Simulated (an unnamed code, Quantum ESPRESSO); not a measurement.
# AgRh in the L10 ordering: electron–phonon coupling with Quantum ESPRESSO

What λ does ph.x give for AgRh in the L10 ordering, and how does it hang on the broadening? The first relaxation steps of the session are not shown, so no cell shown is the starting entry, unless a step says so.

Calculated with the unnamed code and Quantum ESPRESSO 7.5; DFT PBE, scalar-relativistic, plane waves, PAW, in the first sound run; inputs show where later runs differ.

Most raw output is cut from this account.

The structure was built from a prototype and need not be the compound's stable phase.

### Step 1. The cell after earlier relaxation steps

The structure is tetragonal, space group P4/mmm (No. 123). The conventional cell has a = 2.727 Å, b = 2.727 Å, c = 4.260 Å, α = 90.00°, β = 90.00°, γ = 90.00°. Nearest to Ag lie 4 Ag at 2.73 Å and 8 Rh at 2.87 Å. Rh has 4 Rh at 2.73 Å and 8 Ag at 2.87 Å nearest. Farther neighbours are not listed.

### Step 2. Tight relaxation

Phonons are second derivatives about the minimum, so the remaining forces must be small: the thresholds are tightened. Earlier relaxation steps are not shown.

input.yaml reads:

```yaml
crystal:
  lattice:
    - [2.7269548895, 0.0, 0.0]
    - [0.0, 2.7269548895, 0.0]
    - [0.0, 0.0, 4.2603379531]
  atoms:
    - { symbol: Ag, position: [0.0, 0.0, 0.0] }
    - { symbol: Rh, position: [0.5, 0.5, 0.5] }
kpoints:
  mp_grid: { grid: [12, 12, 8] }
hamiltonian:
  xc: pbe
scf:
  occupations: { method: methfessel_paxton, width: 0.2 }
output:
  forces: true
  stress: true
  eigenvalues: true
relax:
  adjacent_minimum: "off"
  f_tol: 0.001
  max_steps: 60
  cell: { stress_tol: 0.01 }
```

The run is started by

```sh
$ dft run input.yaml --threads 4 --pin off --max-ram 8192MiB --backend cpu --events-out ev --progress --plain --runs-dir out
```

Run time: 6.5 s. Hardware: 4 threads of Arm Neoverse V2, shared host; peak memory 0.36 GiB; 24 s of CPU time.

The steps of the relaxation:

| step | energy less that of the first step (eV) | largest force component (eV/Å) | pressure (GPa) | volume (Å³) |
| --- | --- | --- | --- | --- |
| 1 | 0.0000 | 0.0000 | -0.05 | 31.68 |
| 2 | -0.0001 | 0.0000 | 0.08 | 31.64 |
| 3 | -0.0001 | 0.0000 | -0.23 | 31.70 |
| 4 | -0.0001 | 0.0000 | 0.00 | 31.66 |
| 5 | -0.0001 | 0.0000 | 0.00 | 31.66 |
| 6 | -0.0001 | 0.0000 | 0.00 | 31.66 |

The log counts 1 steps on a newly chosen plane-wave basis, not all of them marked here; energy and pressure can jump at such steps. Relaxation step 3 was tried and not accepted.

```csv
"conventional cell, symmetrised",before,after,change
a (Å),2.727,2.731,+0.1 %
b (Å),2.727,2.731,+0.1 %
c (Å),4.260,4.245,-0.4 %
volume (Å³/atom),15.84,15.83,-0.1 %
```

Final coordinates:

```cif
data_structure
_symmetry_space_group_name_H-M 'P 1'
_symmetry_Int_Tables_number 1
_cell_length_a 2.7308
_cell_length_b 2.7308
_cell_length_c 4.2450
_cell_angle_alpha 90.000
_cell_angle_beta 90.000
_cell_angle_gamma 90.000
_cell_volume 31.66
loop_
_atom_site_label
_atom_site_type_symbol
_atom_site_fract_x
_atom_site_fract_y
_atom_site_fract_z
_atom_site_occupancy
Ag1 Ag 0.00000 0.00000 0.00000 1
Rh2 Rh 0.50000 0.50000 0.50000 1
```

This step gave:

| Quantity | Value |
| --- | --- |
| pressure | 4.42e-4 GPa |
| volume per atom | 15.83 Å³ |
| metallic on mesh | yes |
| gap on the k-mesh | 0 eV |

The largest force is now zero by symmetry and the largest stress component 0.0012 GPa.

### Step 3. Ground state with pw.x

ph.x needs a tightly converged ground state on the same k mesh; the cell is that of the step before.

This step: DFT PBE, scalar-relativistic, plane waves, GBRV ultrasoft pseudopotentials (Quantum ESPRESSO 7.5).

pw.in reads:

```
&CONTROL
  calculation = 'scf'
  prefix      = 'x'
  outdir      = './tmp'
  pseudo_dir  = './pseudo'
  tprnfor     = .true.
  tstress     = .true.
/
&SYSTEM
  ibrav       = 6
  celldm(1)   = 5.16048798
  celldm(3)   = 1.55449543
  nat         = 2
  ntyp        = 2
  ecutwfc     = 45.0
  ecutrho     = 360.0
  occupations = 'smearing'
  smearing    = 'mp'
  degauss     = 0.01469973
  nbnd        = 27
/
&ELECTRONS
  conv_thr    = 1.0d-11
  mixing_beta = 0.5
/
ATOMIC_SPECIES
 Ag    107.8682  Ag.upf
 Rh    102.9055  Rh.upf
ATOMIC_POSITIONS crystal
 Ag     0.000000000   0.000000000   0.000000000
 Rh     0.500000000   0.500000000   0.500000000
K_POINTS automatic
 8 8 6 0 0 0
```

The run is started by

```sh
$ OMP_NUM_THREADS=1 mpirun -n 4 pw.x -nk 4 -in pw.in > pw.x.log
```

This step gave:

```yaml
pressure: 0.02333 GPa
```

With these potentials, mesh and smearing the cell is at 0.023 GPa.

### Step 4. Second program, linear response: Methfessel–Paxton smearing of 0.2 eV

ph.x gives each mode's frequency and linewidth; λ of a mode follows from Gaussian double-delta sums over the k mesh, here at four widths.

ph.in reads:

```
phonons and couplings
&INPUTPH
  prefix          = 'x'
  outdir          = './tmp'
  tr2_ph          = 1.0d-15
  fildyn          = 'x.dyn'
  fildvscf        = 'dvscf'
  ldisp           = .true.
  nq1             = 2
  nq2             = 2
  nq3             = 2
  electron_phonon = 'simple'
  el_ph_ngauss    = 0
  el_ph_sigma     = 0.00734986
  el_ph_nsigma    = 4
  alpha_mix(1)    = 0.5
  amass(1)        = 107.8682
  amass(2)        = 102.9055
/
```

The run is started by

```sh
$ OMP_NUM_THREADS=1 mpirun -n 4 ph.x -nk 4 -in ph.in > ph.x.log
```

Numbers from this step:

- highest frequency, solved or plainly interpolated: 219.3 cm⁻¹

As ph.x prints them, no sum rule imposed; at the zone centre the sum is no linewidth. Double-delta sums:

```
  q1    q2    q3  star  mode  omega (meV)  lambda_q, sigma 0.1 eV  lambda_q, sigma 0.2 eV  lambda_q, sigma 0.3 eV  lambda_q, sigma 0.4 eV  half width at sigma 0.2 (meV)
   0     0     0     1     1       0.3267                       0                       0                       0                       0                        4.14e-5
   0     0     0     1     2       0.6354                       0                       0                       0                       0                        8.27e-5
   0     0     0     1     3       0.6354                       0                       0                       0                       0                        8.27e-5
   0     0     0     1     4        15.29                  0.0026                  0.0139                  0.0157                  0.0157                        0.01811
   0     0     0     1     5        15.29                  0.0026                  0.0139                  0.0157                  0.0157                        0.01811
   0     0     0     1     6        25.28                 5.00e-4                  0.0051                  0.0072                  0.0074                        0.01828
   0     0  -0.5     1     1        9.887                   0.051                  0.0521                  0.0453                  0.0402                        0.02837
   0     0  -0.5     1     2        9.887                   0.051                  0.0521                  0.0453                  0.0402                        0.02837
   0     0  -0.5     1     3        10.78                  0.0036                  0.0141                  0.0201                  0.0213                        0.00914
   0     0  -0.5     1     4        10.78                  0.0036                  0.0141                  0.0201                  0.0213                        0.00914
   0     0  -0.5     1     5        17.81                  0.0203                  0.0206                  0.0214                  0.0203                        0.03648
   0     0  -0.5     1     6        18.16                  0.0166                  0.0102                  0.0092                   0.008                        0.01869
   0  -0.5     0     2     1        -6.07                  -3.654                  -1.688                  -1.129                 -0.8956                         0.3467
   0  -0.5     0     2     2        9.682                  0.0439                  0.0274                   0.025                  0.0242                        0.01431
   0  -0.5     0     2     3        14.22                  0.1702                  0.1795                  0.1913                  0.1804                         0.2022
   0  -0.5     0     2     4        16.25                  0.4048                  0.2207                  0.1877                  0.1723                         0.3246
   0  -0.5     0     2     5        16.78                  0.0045                  0.0052                   0.006                  0.0063                        0.00823
   0  -0.5     0     2     6        25.61                  0.0111                  0.0087                   0.008                  0.0075                        0.03168
   0  -0.5  -0.5     2     1        4.101                    1.66                   1.259                   1.192                   1.122                          0.118
   0  -0.5  -0.5     2     2        5.222                   3.704                   2.065                   1.431                   1.202                         0.3138
   0  -0.5  -0.5     2     3        9.401                  0.0134                   0.013                  0.0182                  0.0212                        0.00641
   0  -0.5  -0.5     2     4        13.49                  0.0468                  0.1343                  0.1489                  0.1399                         0.1363
   0  -0.5  -0.5     2     5        23.19                  0.0301                   0.021                  0.0196                  0.0192                        0.06307
   0  -0.5  -0.5     2     6        27.19                  0.0147                  0.0123                  0.0119                  0.0115                         0.0505
-0.5  -0.5     0     1     1        11.63                  0.7724                  0.6517                  0.5991                  0.5375                         0.4913
-0.5  -0.5     0     1     2        11.63                  0.7724                  0.6517                  0.5991                  0.5375                         0.4913
-0.5  -0.5     0     1     3        14.17                  0.2704                   0.328                  0.3426                  0.3189                         0.3672
-0.5  -0.5     0     1     4        15.35                  0.0169                  0.0113                  0.0085                  0.0072                        0.01481
-0.5  -0.5     0     1     5        25.33                  0.0225                   0.017                  0.0147                  0.0128                        0.06063
-0.5  -0.5     0     1     6        25.33                  0.0225                   0.017                  0.0147                  0.0128                        0.06063
-0.5  -0.5  -0.5     1     1        11.09                  0.4842                  0.7316                  0.7666                  0.7095                         0.5019
-0.5  -0.5  -0.5     1     2        14.05                  0.0917                  0.3278                  0.3839                  0.3754                         0.3604
-0.5  -0.5  -0.5     1     3        14.05                  0.0917                  0.3278                  0.3839                  0.3754                         0.3604
-0.5  -0.5  -0.5     1     4        16.05                  0.0152                  0.0133                  0.0122                  0.0113                        0.01915
-0.5  -0.5  -0.5     1     5        24.82                  0.0019                  0.0059                  0.0062                  0.0058                        0.02043
-0.5  -0.5  -0.5     1     6        24.82                  0.0019                  0.0059                  0.0062                  0.0058                        0.02043
```

### Step 5. Electron–phonon run: Methfessel–Paxton smearing of 0.2 eV

The cheapest meshes give a first estimate and the cost of a run.

This step: DFT PBE, scalar-relativistic, plane waves, PAW (unnamed code).

input.yaml reads:

```yaml
crystal:
  lattice:
    - [2.7308126378, 0.0, 0.0]
    - [0.0, 2.7308126378, 0.0]
    - [0.0, 0.0, 4.2450357607]
  atoms:
    - { symbol: Ag, position: [0.0, 0.0, 0.0] }
    - { symbol: Rh, position: [0.5, 0.5, 0.5] }
kpoints:
  mp_grid: { grid: [6, 6, 4] }
hamiltonian:
  xc: pbe
scf:
  occupations: { method: methfessel_paxton, width: 0.2 }
output:
  eigenvalues: true
phonons:
  method: dfpt
  qmesh: [2, 2, 2]
  temperatures: { t_max: 1000, t_step: 50 }
  qpath:
    path:
      - [[0.0, 0.0, 0.0], [0.0, 0.5, 0.0], [0.5, 0.5, 0.0], [0.0, 0.0, 0.0], [0.0, 0.0, 0.5], [0.0, 0.5, 0.5], [0.5, 0.5, 0.5], [0.0, 0.0, 0.5]]
      - [[0.0, 0.5, 0.0], [0.0, 0.5, 0.5]]
      - [[0.5, 0.5, 0.0], [0.5, 0.5, 0.5]]
    npoints: 10
  electrical_resistivity:
    mesh: [12, 12, 8]
    temperatures: [20.0, 50.0, 77.0, 100.0, 150.0, 200.0, 300.0, 400.0, 600.0, 800.0]
  electron_occupations: "off"
```

The run is started by

```sh
$ dft run input.yaml --threads 4 --pin off --max-ram 8192MiB --backend cpu --events-out ev --progress --plain --runs-dir out
```

Wall time 30 s (4 threads); peak memory 0.28 GiB.

The run ended with an error.

The program's message: “electrical resistivity: the mode of lowest frequency at the wavevector [0.0000, -0.5000, -0.5000] is imaginary, -46.09 cm⁻¹ (written negative): the force constants describe an unstable lattice; relax …”

The run stops because a mode is imaginary on the scattering mesh, where no scattering rate is defined; denser k meshes, other smearings and, between solved wavevectors, finer q meshes show whether the instability is real.

### Step 6. Results

```yaml
phonon_run_of_the_rows_without_a_label_of_their_own: PBE, q 2×2×2, k 8×8×6
```

**Reading.** In the run with Methfessel–Paxton smearing of 0.2 eV: a mode at q = (0, -0.5, 0) is imaginary, 49.0i cm⁻¹, so the lattice is unstable on these meshes and at this level, and no λ is read from its Gaussian sums. Under gradient-corrected functionals ph.x can misplace modes where the density is low; no frozen-phonon run checks these frequencies. The structure was built by hand as an ordered model, and its stability against other phases was not tested.

[Logs are printed without paths, hosts, clocks, repeated set-up lines and the standing remarks that a program may print on its own settings, such as how far it seeks lower states.]

[Hosts, paths, dates, database ids (printed as entryN), source tags and the programs' standing remarks are cut or masked in the printed files.]
